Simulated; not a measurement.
Records of electronic-structure calculations.

**Sc2NOF MXene bilayer (AA) in a perpendicular field**

The cell holds 10 atoms: 2 F, 4 Sc, 2 N and 2 O. Cell: a = 3.199 Å, b = 3.199 Å, c = 28.650 Å, α = 90.0°, β = 90.0°, γ = 120.0°. Regions: layer 1: Sc2NOF MXene, 5 atoms (1 F, 2 Sc, 1 N and 1 O); layer 2: Sc2NOF MXene, 5 atoms (1 F, 2 Sc, 1 N and 1 O). Vacuum lies along c.

```xyz
10
Lattice="3.1989 0.0000 0.0000 -1.5994 2.7703 0.0000 0.0000 0.0000 28.6501" Properties=species:S:1:pos:R:3
F     0.0000    1.8469    9.0000
Sc    1.5994    0.9234   10.1332
N     0.0000    0.0000   11.1577
Sc    0.0000    1.8469   12.7117
O     1.5994    0.9234   13.3938
F     0.0000    1.8469   15.2650
Sc    1.5994    0.9234   16.3671
N     0.0000    0.0000   17.3932
Sc    0.0000    1.8469   18.9442
O     1.5994    0.9234   19.6501
```

```
method                                     : plane-wave DFT, LDA, built-in PAW (set soft_1); PAW set soft_1 (and 2 further levels or steps)
program                                    : unnamed code
settings of one run                        : cutoff 420 eV, 18×18×1 k-mesh, smearing width 0.02585 eV, 2 layers, stack Sc2NOF MXene bilayer (AA), PAW set soft 1
cost                                       : 9 runs, 8.6 min in all on 4 threads of Arm Neoverse V2, shared host (the runs of this entry)
notes                                      : The program’s warnings: xc potential rough in thin density. Semilocal functionals give gaps that are too small, and excitons are not included. The MXene’s terminations sit over the metal atoms of its far layer; the site over carbon or nitrogen, which some compounds prefer, was not run.
gap without field                          : 2.86 eV
ionisation energy, upper face              : 7.85 eV
electron affinity, upper face              : 4.99 eV
step between the vacuum levels             : 1.99 eV
equivalent conductor thickness, atoms held : 9.51 Å
```

The induced dipole equals that of a perfect conductor 9.51 Å thick, while the outer atoms lie 10.65 Å apart; an out-of-plane ε follows only once a thickness t is chosen, by 1 − 1/ε = 9.51 Å / t. The two faces differ: the vacuum level above lies 1.99 eV higher than the one below.

[Logs are printed without paths, hosts, clocks, repeated set-up lines and the standing remarks that a program may print on its own settings, such as how far it seeks lower states.]

[Hosts, paths, dates, database ids (printed as entryN), source tags and the programs' standing remarks are cut or masked in the printed files.]

[Maps of the electrostatic potential energy from the program leave out the sawtooth potential of an applied field or a dipole correction, so their vacuum need not be flat; planar profiles and work functions include it.]
